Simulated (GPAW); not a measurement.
# AlN (P6_3mc): the N K absorption edge, part 2 of 4

Aim: the dependence of the N K near-edge features of AlN (P6_3mc) on volume.

GPAW 26.7.0; X-ray absorption from dipole matrix elements to empty bands, plane-wave PAW PBE.

So far. Step 2 (The field without a hole): The mesh shows a gap of 4.14 eV, so the hole is first treated in a charged cell, without the excited electron.

The database entry behind the starting cell differs from later determinations by our own check (inner coordinate u about 0.002 short), so it need not match the best structure at ambient conditions.

### 4. Spectrum with FCH, N atom 3

The holes are 5.9 Å apart. In GPAW the data set carries the hole's charge, so charge=0 means a charged cell and charge=-1 a neutral one. The excited electron is left out and a uniform background balances the charge. After the field has converged, empty bands are computed with the density fixed and the dipole matrix elements are summed.

The absorber has 4 Al at 1.89 Å (tetrahedral, site symmetry 3m).

xas.py

```python
import numpy as np
from ase import Atoms
from ase.parallel import parprint, paropen
from gpaw import GPAW, PW, FermiDirac, Mixer, MixerDif, setup_paths
from gpaw.test import gen
setup_paths.insert(0, '.')
gen('N', name='fch1s', xcname='PBE', corehole=(1, 0, 1), write_xml=True)
from gpaw.mpi import world
world.barrier()

atoms = Atoms('Al8N8',
    cell=[[-1.5565, -2.69593708, -4.981],
     [1.5565, 2.69593708, -4.981],
     [6.226, 0, 0]],
    scaled_positions=[[0.58333333, 0.91666667, 0.16666667],
     [0.08333333, 0.41666667, 0.16666667],
     [0.58333333, 0.91666667, 0.66666667],
     [0.08333333, 0.41666667, 0.66666667],
     [0.66666667, 0.33333333, 0.83333333],
     [0.16666667, 0.83333333, 0.83333333],
     [0.66666667, 0.33333333, 0.33333333],
     [0.16666667, 0.83333333, 0.33333333],
     [0.39333333, 0.72666667, 0.16666667],
     [0.89333333, 0.22666667, 0.16666667],
     [0.39333333, 0.72666667, 0.66666667],
     [0.89333333, 0.22666667, 0.66666667],
     [0.47666667, 0.14333333, 0.83333333],
     [0.97666667, 0.64333333, 0.83333333],
     [0.47666667, 0.14333333, 0.33333333],
     [0.97666667, 0.64333333, 0.33333333]],
    pbc=True)
atoms.calc = calc = GPAW(legacy_gpaw=True, mode=PW(500, force_complex_dtype=True), xc='PBE', setups={8: 'fch1s'},
    kpts={'size': (4, 4, 4), 'gamma': True}, occupations=FermiDirac(0.02),
    charge=0, mixer=Mixer(0.1, 5, 50), maxiter=150,
    convergence={'density': 0.0001, 'eigenstates': 1e-6}, txt='scf.txt')
energy = atoms.get_potential_energy() + calc.get_reference_energy()
ef = calc.get_fermi_level()
out = dict(energy=energy, fermi=ef, forces=atoms.get_forces().tolist())
parprint(f'all-electron energy {energy:.4f} eV, Fermi level {ef:.4f} eV')
ev = np.array([[calc.get_eigenvalues(k, s) for k in range(len(calc.get_ibz_k_points()))] for s in range(calc.get_number_of_spins())])
out['homo'], out['lumo'], out['counts'] = ev[ev < ef].max(), ev[ev > ef].min(), sorted(set((ev < ef).sum((0, 2)).tolist()))
out['filled'] = (ev[:, 0] < ef).sum(1).tolist()

from ase.units import Ha
from gpaw.xas import dipole_matrix_elements
nb = int(calc.get_number_of_electrons() / 2) + 102
top, nb = nb, nb + 8 + nb // 12
nscf = calc.fixed_density(kpts={'size': (5, 5, 5), 'gamma': True}, nbands=nb,
    convergence={'bands': top, 'eigenstates': 5e-3}, maxiter=60, txt='nscf.txt')
cell = atoms.cell.array
ops = [cell.T @ U.T @ np.linalg.inv(cell.T) for U in nscf.wfs.kd.symmetry.op_scc]
filled = [32]  # bands filled in the ground state, by spin
E = np.arange(-6, 34, 0.1)
fwhm = np.interp(E, [4, 25], [0.9, 3.5])
Y, X, zero, highest = 0, 0, 1e9, 1e9
for spin in range(nscf.get_number_of_spins()):
    wfs = nscf.wfs
    mine = wfs.bd.get_slice()  # this rank's bands
    A = dipole_matrix_elements(wfs.setups[8])
    eps = np.zeros((wfs.kd.nibzkpts, nb))
    d = np.zeros((3, A.shape[1], wfs.kd.nibzkpts, nb), complex)
    for kpt in wfs.kpt_u:
        if kpt.s == spin and 8 in kpt.P_ani:
            eps[kpt.k, mine] = kpt.eps_n * Ha
            d[:, :, kpt.k, mine] = (kpt.weight * wfs.nspins / 2) ** 0.5 * np.inner(A, kpt.P_ani[8])
    world.sum(eps)
    world.sum(d)
    T = np.einsum('amkn,bmkn->abkn', d, d.conj()).real
    T = sum(np.einsum('ai,ijkn,bj->abkn', R, T, R) for R in ops) / len(ops)
    empty = np.ones_like(eps, bool) & (np.arange(nb) >= filled[spin])
    zero, highest = min(zero, eps[empty].min()), min(highest, eps[:, top - 1].min())
    lines = [(eps, T, empty)] if spin == 0 else lines + [(eps, T, empty)]
for eps, T, empty in lines:
    f = np.einsum('aakn->akn', T).reshape(3, -1)
    x = eps.ravel() - zero
    w = np.interp(x, E, fwhm) / 2.35482
    g = np.exp(-0.5 * ((E[:, None] - x) / w) ** 2) / (w * (2 * np.pi) ** 0.5)
    Y = Y + (f * empty.ravel()) @ g.T
    X = X + (f * ~empty.ravel()) @ g.T
out.update(E=E.round(2).tolist(), xas=Y.tolist(), xes=X.tolist(), zero=zero, valid=highest - zero, nk=len(eps), nb=nb)
for i in range(0, len(E), 10):
    parprint(f'{E[i]:7.2f}', *(f'{v:10.3e}' for v in Y[:, i]))
import json
with paropen('out.json', 'w') as f:
    json.dump(out, f)
```

The run is started by

```console
> OMP_NUM_THREADS=1 mpirun -n 4 gpaw python xas.py
```

Numbers of over 12 decimals in the logs are rounded to 6 here.

What it wrote:

```text
Input parameters:
  convergence: {density: 0.0001,
                eigenstates: 1e-06}
  kpts: {gamma: True,
         size: (4, 4, 4)}
  maxiter: 150
  mixer: {backend: pulay,
          beta: 0.1,
          method: separate,
          nmaxold: 5,
          weight: 50}
  mode: {ecut: 500.0,
         force_complex_dtype: True,
         name: pw}
  occupations: {fixmagmom: False,
                name: fermi-dirac,
                width: 0.02}
  setups: {8: fch1s}
  xc: PBE

Initialize ...

[... PAW data sets ...]

Reference energy: -64260.899534  # eV

Spin-paired calculation

[... convergence settings ...]
Symmetries present (total): 1
  [... symmetry matrices ...]

64 k-points: 4 x 4 x 4 Monkhorst-Pack grid + [1/8,1/8,1/8]
36 k-points in the irreducible part of the Brillouin zone
       k-points in crystal coordinates                weights
   0:     0.00000000    0.00000000    0.00000000          1/64
   1:     0.00000000    0.00000000    0.25000000          2/64
   2:     0.00000000    0.00000000    0.50000000          1/64
   3:     0.00000000    0.25000000   -0.25000000          2/64
   4:     0.00000000    0.25000000    0.00000000          2/64
   5:     0.00000000    0.25000000    0.25000000          2/64
   6:     0.00000000    0.25000000    0.50000000          2/64
   7:     0.00000000    0.50000000    0.00000000          1/64
   8:     0.00000000    0.50000000    0.25000000          2/64
   9:     0.00000000    0.50000000    0.50000000          1/64
          ...
  35:     0.50000000    0.50000000    0.50000000          1/64

Wave functions: Plane wave expansion
  Cutoff energy: 500.000 eV
  Number of coefficients (min, max): 4232, 4263
  Pulay-stress correction: 0.000000 eV/Ang^3 (de/decut=0.000000)
  Using FFTW library
  Wavefunction extrapolation:
    Improved wavefunction reuse through dual PAW basis

Occupation numbers: Fermi-Dirac:
  width: 0.0200  # eV

Eigensolver
   Davidson(niter=2)

Densities:
  Coarse grid: 32*32*35 grid
  Fine grid: 64*64*70 grid
  Total Charge: 1.000000

Density mixing:
  Method: separate
  Backend: pulay
  Linear mixing parameter: 0.1
  old densities: 5
  Width of damping distribution: 1.1
  Damping of long wavelength oscillations: 50

[... Hamiltonian set-up ...]
Number of atoms: 16
Number of atomic orbitals: 64
Number of bands in calculation: 43
Number of valence electrons: 64
Bands to converge: occupied

... initialized

Initializing position-dependent things.

Density initialized from atomic densities
Creating initial wave functions:
  43 bands from LCAO basis set

             Al     Al

            N      N
                 Al      Al
             N      N
            Al     Al
       N       N
             Al     Al

            N      N

Atomic positions and initial magnetic moments

Positions:
   0 Al     1.556500    0.898646   -7.471500    ( 0.0000,  0.0000,  0.0000)
   1 Al     1.556500    0.898646   -2.490500    ( 0.0000,  0.0000,  0.0000)
   2 Al     4.669500    0.898646   -7.471500    ( 0.0000,  0.0000,  0.0000)
   3 Al     4.669500    0.898646   -2.490500    ( 0.0000,  0.0000,  0.0000)
   4 Al     4.669500   -0.898646   -4.981000    ( 0.0000,  0.0000,  0.0000)
   5 Al     6.226000    1.797291   -4.981000    ( 0.0000,  0.0000,  0.0000)
   6 Al     1.556500   -0.898646   -4.981000    ( 0.0000,  0.0000,  0.0000)
[...]
13 N      4.669500   -0.898646   -8.069220    ( 0.0000,  0.0000,  0.0000)
  14 N      1.556500   -0.898646   -3.088220    ( 0.0000,  0.0000,  0.0000)
  15 N      1.556500   -0.898646   -8.069220    ( 0.0000,  0.0000,  0.0000)

Unit cell:
           periodic     x           y           z      points  spacing
  1. axis:    yes   -1.556500   -2.695937   -4.981000    32     0.1482
  2. axis:    yes    1.556500    2.695937   -4.981000    32     0.1482
  3. axis:    yes    6.226000    0.000000    0.000000    35     0.1541

  Lengths:   5.873766   5.873766   6.226000
  Angles:   74.633533 105.366467  64.008698

Effective grid spacing dv^(1/3) = 0.1671

iter:   1  -156.479031
iter:   2  -148.053468   -1.10  -0.57
iter:   3  -137.995097   -0.45  -0.66
iter:   4  -137.968974   -1.76  -1.05
iter:   5  -138.052246   -2.42  -1.21
iter:   6  -138.107108   -2.04  -1.98
iter:   7  -138.027685   -2.79  -1.84
iter:   8  -138.021750   -3.21  -2.23
iter:   9  -138.021188c  -5.02  -2.79
iter:  10  -138.021053c  -4.62  -2.87
iter:  11  -138.021197c  -5.16  -3.13
iter:  12  -138.021060c  -5.07  -3.16
iter:  13  -138.021066c  -6.88c -3.51
iter:  14  -138.021074c  -6.17c -3.62
iter:  15  -138.021066c  -6.54c -3.86
iter:  16  -138.021066c  -7.84c -4.45c

Converged after 16 iterations.

Dipole moment: (2.562101, 5.112464, -13.457304) |e|*Ang

Energy contributions relative to reference atoms: (reference = -64260.899534)

Kinetic:        +88.594761
Potential:      -90.930246
External:        +0.000000
XC:            -135.087621
Entropy (-ST):   -0.000000
Local:           -0.597960
SIC:             +0.000000
--------------------------
Free energy:   -138.021066
Extrapolated:  -138.021066

Showing only first 2 kpts
 Kpt  Band  Eigenvalues  Occupancy
  0    30      6.13465    2.00000
  0    31      6.15391    2.00000
  0    32      9.77831    0.00000
  0    33     11.37359    0.00000

  1    30      6.10570    2.00000
  1    31      6.11928    2.00000
  1    32     10.51426    0.00000
[...]
Fermi level: 6.65541

Gap: 3.624 eV
Transition (v -> c):
  (s=0, k=0, n=31, [0.00, 0.00, 0.00]) -> (s=0, k=0, n=32, [0.00, 0.00, 0.00])
No difference between direct/indirect transitions

Forces in eV/Ang:
  0 Al   -0.22889    0.13199   -2.00254
  1 Al   -0.14433    0.08321    0.23192
  2 Al    0.22053   -0.03458   -0.37679
  3 Al    0.14012   -0.17388   -0.37674
  4 Al    0.05677   -0.03268    0.02339
  5 Al   -1.50578    0.86957    0.55955
  6 Al   -0.06238   -1.77753    0.43449
[...]
13 N     0.35267   -0.20290   -0.39193
 14 N    -0.26491    0.22040    0.19222
 15 N    -0.32290    0.11998    0.19215
Scalar-relativistic atomic PBE calculation for N (Nitrogen, Z=7)
Core hole in 1s state (1s occupation: 1.0)
300 radial gridpoints.
|------------------------------------------------|
|------------------------------------------------|
[... the atom generator's iteration count ...]

Energy contributions:
-------------------------
Kinetic:      +38.893141
XC:            -4.740592
Potential:    -73.160590
-------------------------
Total:        -39.008042

state      eigenvalue         ekin         rmax
-----------------------------------------------
1s^1.0 :   -16.784323    23.680985        0.144
2s^2.0 :    -1.344151     3.188451        0.910
2p^3.0 :    -0.921356     2.945085        0.787
-----------------------------------------------
(units: Bohr and Hartree)

Generating PAW setup
Kinetic energy of the core from tauc = 23.696066
Cutoffs:
rc(s)=1.140
rc(p)=1.000
rc(d)=1.090
rc(vbar)=1.120
rc(comp)=1.090
rc(nct)=1.140

Kinetic energy of the core states: 23.680985
Charge: 1.0
Core electrons: 1.0
Valence electrons: 5.0
Pseudo-core charge: 0.003697
Shape function alpha=8.417
Pseudo-electron charge 4.916039
state    eigenvalue         norm
--------------------------------
2s(2) :    -1.344151     1.101188
*s    :    -0.344151
2p(3) :    -0.921356     0.903322
*p    :     0.078644
*d    :     0.000000
--------------------------------

Diagonalizing with gridspacing h=0.050

state   all-electron     PAW
-------------------------------
2s:      -1.344151    -1.345632
2p:      -0.921356    -0.925433
*d:                   -0.065555
*f:                   -0.013847
-------------------------------
all-electron energy -64398.9206 eV, Fermi level 6.6554 eV
[...]
31.00  8.084e-05  8.061e-05  6.113e-05
  32.00  6.821e-05  6.816e-05  5.360e-05
  33.00  5.538e-05  5.568e-05  4.754e-05
```

Wall time 1.8 min (4 MPI ranks of AMD EPYC 9R14 (Zen 4), shared host); peak memory 0.6 GiB.

The N K spectrum, N atom 3, full core hole (charged cell) (energy from the lowest empty level; intensity scaled to a mean of 1 over the first 20 eV; polarised curves are means over the symmetry-equivalent atoms):

| E (eV) | isotropic | ε ⊥ c | ε ∥ c |
| --- | --- | --- | --- |
| -2.0 | 0.00 | 0.00 | 0.00 |
| -1.4 | 0.00 | 0.00 | 0.00 |
| -0.8 | 0.00 | 0.00 | 0.00 |
| -0.2 | 0.01 | 0.01 | 0.00 |
| 0.4 | 0.06 | 0.06 | 0.05 |
| 1.0 | 0.26 | 0.27 | 0.25 |
| 1.6 | 0.89 | 0.86 | 0.94 |
| 2.2 | 1.70 | 1.73 | 1.64 |
| 2.8 | 1.73 | 1.59 | 2.00 |
| 3.4 | 1.43 | 1.40 | 1.49 |
| 4.0 | 1.53 | 1.72 | 1.16 |
| 4.6 | 1.75 | 1.99 | 1.28 |
| 5.2 | 1.96 | 2.08 | 1.71 |
| 5.8 | 1.93 | 1.97 | 1.86 |
| 6.4 | 1.78 | 1.71 | 1.93 |
| 7.0 | 1.96 | 1.70 | 2.48 |
| 7.6 | 1.97 | 1.77 | 2.37 |
| 8.2 | 1.46 | 1.39 | 1.61 |
| 8.8 | 0.97 | 1.01 | 0.89 |
| 9.4 | 0.67 | 0.78 | 0.43 |
| 10.0 | 0.55 | 0.67 | 0.30 |
| 10.6 | 0.59 | 0.71 | 0.36 |
| 11.2 | 0.66 | 0.74 | 0.49 |
| 11.8 | 0.63 | 0.65 | 0.60 |
| 12.4 | 0.54 | 0.49 | 0.64 |
| 13.0 | 0.44 | 0.37 | 0.59 |
| 13.6 | 0.39 | 0.33 | 0.52 |
| 14.2 | 0.41 | 0.37 | 0.49 |
| 14.8 | 0.45 | 0.43 | 0.49 |
| 15.4 | 0.48 | 0.45 | 0.52 |
| 16.0 | 0.50 | 0.47 | 0.57 |
| 16.6 | 0.57 | 0.53 | 0.66 |
| 17.2 | 0.71 | 0.68 | 0.78 |
| 17.8 | 0.88 | 0.88 | 0.90 |
| 18.4 | 1.02 | 1.04 | 0.97 |
| 19.0 | 1.08 | 1.13 | 0.99 |
| 19.6 | 1.10 | 1.16 | 0.97 |
| 20.2 | 1.12 | 1.19 | 0.97 |
| 20.8 | 1.15 | 1.23 | 1.00 |
| 21.4 | 1.17 | 1.24 | 1.03 |
| 22.0 | 1.15 | 1.19 | 1.05 |
| 22.6 | 1.07 | 1.08 | 1.05 |
| 23.2 | 0.95 | 0.92 | 1.01 |
| 23.8 | 0.83 | 0.76 | 0.95 |
| 24.4 | 0.72 | 0.64 | 0.88 |
| 25.0 | 0.66 | 0.58 | 0.83 |
| 25.6 | 0.66 | 0.58 | 0.80 |
| 26.2 | 0.69 | 0.63 | 0.80 |
| 26.8 | 0.74 | 0.70 | 0.81 |
| 27.4 | 0.79 | 0.77 | 0.82 |

Main maxima below 24 eV (height): 2.5 eV (1.83), 5.4 eV (1.97), 7.3 eV (2.04), 11.3 eV (0.66) and 21.4 eV (1.17). A K edge sees empty p states on the absorber.

The hole costs E(hole) − E(ground) = 396.31 eV, and the lowest empty level of the hole cell on the spectrum's mesh lies at 9.78 eV, which puts the zero at 406.09 eV. One term is added: -7.82 eV, since the hole is spin-paired here and a spin-polarised one costs that much less in the free atom (computed apart). The photon energy is then 398.27 eV. The functional and the charged cell's background leave an error of a few eV in such absolute values.

### 5. Supercell without a hole, the energy reference

The cell changes for the next run, so it gets a reference energy of its own.

The cell differs from the one that the last finished run ended in (a 5.874 → 5.754 Å, b 5.874 → 5.754 Å, c 6.226 → 6.099 Å).

scf.py

```python
import numpy as np
from ase import Atoms
from ase.parallel import parprint, paropen
from gpaw import GPAW, PW, FermiDirac, Mixer, MixerDif, setup_paths
from gpaw.test import gen
setup_paths.insert(0, '.')
gen('N', name='nch1s', xcname='PBE', corehole=(1, 0, 0), write_xml=True)
from gpaw.mpi import world
world.barrier()

atoms = Atoms('Al8N8',
    cell=[[-1.52472578, -2.64090252, -4.87931841],
     [1.52472578, 2.64090252, -4.87931841],
     [6.09890311, 0, 0]],
    scaled_positions=[[0.58333333, 0.91666667, 0.16666667],
     [0.08333333, 0.41666667, 0.16666667],
     [0.58333333, 0.91666667, 0.66666667],
     [0.08333333, 0.41666667, 0.66666667],
     [0.66666667, 0.33333333, 0.83333333],
     [0.16666667, 0.83333333, 0.83333333],
     [0.66666667, 0.33333333, 0.33333333],
     [0.16666667, 0.83333333, 0.33333333],
     [0.39333333, 0.72666667, 0.16666667],
     [0.89333333, 0.22666667, 0.16666667],
     [0.39333333, 0.72666667, 0.66666667],
     [0.89333333, 0.22666667, 0.66666667],
     [0.47666667, 0.14333333, 0.83333333],
     [0.97666667, 0.64333333, 0.83333333],
     [0.47666667, 0.14333333, 0.33333333],
     [0.97666667, 0.64333333, 0.33333333]],
    pbc=True)
atoms.calc = calc = GPAW(legacy_gpaw=True, mode=PW(500, force_complex_dtype=True), xc='PBE', setups={8: 'nch1s'},
    kpts={'size': (4, 4, 4), 'gamma': True}, occupations=FermiDirac(0.02),
    charge=0, mixer=Mixer(0.1, 5, 50), maxiter=150,
    convergence={'density': 0.0001, 'eigenstates': 1e-6}, txt='scf.txt')
energy = atoms.get_potential_energy() + calc.get_reference_energy()
ef = calc.get_fermi_level()
out = dict(energy=energy, fermi=ef, forces=atoms.get_forces().tolist())
parprint(f'all-electron energy {energy:.4f} eV, Fermi level {ef:.4f} eV')
ev = np.array([[calc.get_eigenvalues(k, s) for k in range(len(calc.get_ibz_k_points()))] for s in range(calc.get_number_of_spins())])
out['homo'], out['lumo'], out['counts'] = ev[ev < ef].max(), ev[ev > ef].min(), sorted(set((ev < ef).sum((0, 2)).tolist()))
out['filled'] = (ev[:, 0] < ef).sum(1).tolist()
import json
with paropen('out.json', 'w') as f:
    json.dump(out, f)
```

The run is started by

```console
> OMP_NUM_THREADS=1 mpirun -n 4 gpaw python scf.py
```

What it wrote:

```text
Input parameters:
  convergence: {density: 0.0001,
                eigenstates: 1e-06}
  kpts: {gamma: True,
         size: (4, 4, 4)}
  maxiter: 150
  mixer: {backend: pulay,
          beta: 0.1,
          method: separate,
          nmaxold: 5,
          weight: 50}
  mode: {ecut: 500.0,
         force_complex_dtype: True,
         name: pw}
  occupations: {fixmagmom: False,
                name: fermi-dirac,
[...]
--------------------------------
2s(2) :    -0.682897     1.073459
*s    :     0.317103
2p(3) :    -0.260504     0.953429
*p    :     0.739496
*d    :     0.000000
--------------------------------

Diagonalizing with gridspacing h=0.050

state   all-electron     PAW
-------------------------------
2s:      -0.682897    -0.683965
2p:      -0.260504    -0.262602
*d:                    0.047814
*f:                    0.075943
-------------------------------
all-electron energy -64794.4303 eV, Fermi level 7.5950 eV
[key lines of the parts left out:]
Converged after 12 iterations.
Dipole moment: (2.648391, 4.587048, -12.812090) |e|*Ang
Free energy:   -113.272013
Fermi level: 7.59502
```

Elapsed: 23 s, on 4 MPI ranks; peak memory 0.29 GiB; 91 s of CPU time.

Reference energy: -64794.430 eV with the cores included.

### 6. Spectrum with FCH, N atom 3

Shorter bonds are expected to push antibonding states and scattering resonances up, and longer ones down; the cell is scaled to test that.

Changed against the first core-hole run: volume scale from 1 to 0.94.

xas.py: that of step 4 with these lines changed.

```diff
@@ -11,5 +11,5 @@
 atoms = Atoms('Al8N8',
-    cell=[[-1.5565, -2.69593708, -4.981],
-     [1.5565, 2.69593708, -4.981],
-     [6.226, 0, 0]],
+    cell=[[-1.52472578, -2.64090252, -4.87931841],
+     [1.52472578, 2.64090252, -4.87931841],
+     [6.09890311, 0, 0]],
     scaled_positions=[[0.58333333, 0.91666667, 0.16666667],
@@ -45,3 +45,3 @@
 from gpaw.xas import dipole_matrix_elements
-nb = int(calc.get_number_of_electrons() / 2) + 102
+nb = int(calc.get_number_of_electrons() / 2) + 96
 top, nb = nb, nb + 8 + nb // 12
```

The run is started by

```console
> OMP_NUM_THREADS=1 mpirun -n 4 gpaw python xas.py
```

What it wrote:

```text
Input parameters:
  convergence: {density: 0.0001,
                eigenstates: 1e-06}
  kpts: {gamma: True,
         size: (4, 4, 4)}
  maxiter: 150
  mixer: {backend: pulay,
          beta: 0.1,
          method: separate,
          nmaxold: 5,
          weight: 50}
  mode: {ecut: 500.0,
         force_complex_dtype: True,
         name: pw}
  occupations: {fixmagmom: False,
                name: fermi-dirac,
[...]
*p    :     0.078644
*d    :     0.000000
--------------------------------

Diagonalizing with gridspacing h=0.050

state   all-electron     PAW
-------------------------------
2s:      -1.344151    -1.345632
2p:      -0.921356    -0.925433
*d:                   -0.065555
*f:                   -0.013847
-------------------------------
all-electron energy -64398.8642 eV, Fermi level 7.2712 eV
[...]
32.00  7.537e-05  7.561e-05  5.879e-05
  33.00  5.719e-05  5.785e-05  4.733e-05
[key lines of the parts left out:]
Converged after 16 iterations.
Dipole moment: (2.432460, 4.906842, -13.027998) |e|*Ang
Free energy:   -137.964715
Fermi level: 7.27116
```

It took 95 s on 4 MPI ranks; peak memory 0.57 GiB; 6.3 min of CPU time.

| E (eV) | first run | this run |
| --- | --- | --- |
| -2.0 | 0.00 | 0.00 |
| -1.0 | 0.00 | 0.00 |
| 0.0 | 0.02 | 0.02 |
| 1.0 | 0.26 | 0.44 |
| 2.0 | 1.48 | 1.67 |
| 3.0 | 1.61 | 1.40 |
| 4.0 | 1.53 | 1.40 |
| 5.0 | 1.92 | 1.93 |
| 6.0 | 1.88 | 1.69 |
| 7.0 | 1.96 | 1.72 |
| 8.0 | 1.65 | 2.07 |
| 9.0 | 0.85 | 1.09 |
| 10.0 | 0.55 | 0.53 |
| 11.0 | 0.64 | 0.60 |
| 12.0 | 0.61 | 0.65 |
| 13.0 | 0.44 | 0.50 |
| 14.0 | 0.40 | 0.40 |
| 15.0 | 0.46 | 0.44 |
| 16.0 | 0.50 | 0.47 |
| 17.0 | 0.66 | 0.55 |
| 18.0 | 0.93 | 0.79 |
| 19.0 | 1.08 | 1.04 |
| 20.0 | 1.11 | 1.12 |
| 21.0 | 1.16 | 1.16 |
| 22.0 | 1.15 | 1.19 |
| 23.0 | 0.99 | 1.13 |
| 24.0 | 0.79 | 0.94 |
| 25.0 | 0.66 | 0.75 |
| 26.0 | 0.67 | 0.67 |
| 27.0 | 0.75 | 0.71 |

The scaled spectrum changes by 13 % r.m.s. The highest intensity below 16 eV goes from 7.3 eV (2.04) to 7.7 eV (2.17).

The photon energy of the zero moves by +0.33 eV.

[end of part 2 of 4]

[Banner, clock and machine lines of the logs are left out without a mark of their own.]

[Logs are printed without paths, hosts, clocks, repeated set-up lines and the standing remarks that a program may print on its own settings, such as how far it seeks lower states.]

[Hosts, paths, dates, database ids (printed as entryN), source tags and the programs' standing remarks are cut or masked in the printed files.]

[Lists of maxima count a maximum above −3 eV only where it reaches 4 % of the highest in the window and stands out from its surroundings by 2 % of it (1.5 % where it reaches 55 %); shoulders and weaker maxima are passed over, and of the rest the first, up to two pre-edge ones and the few strongest are named.]
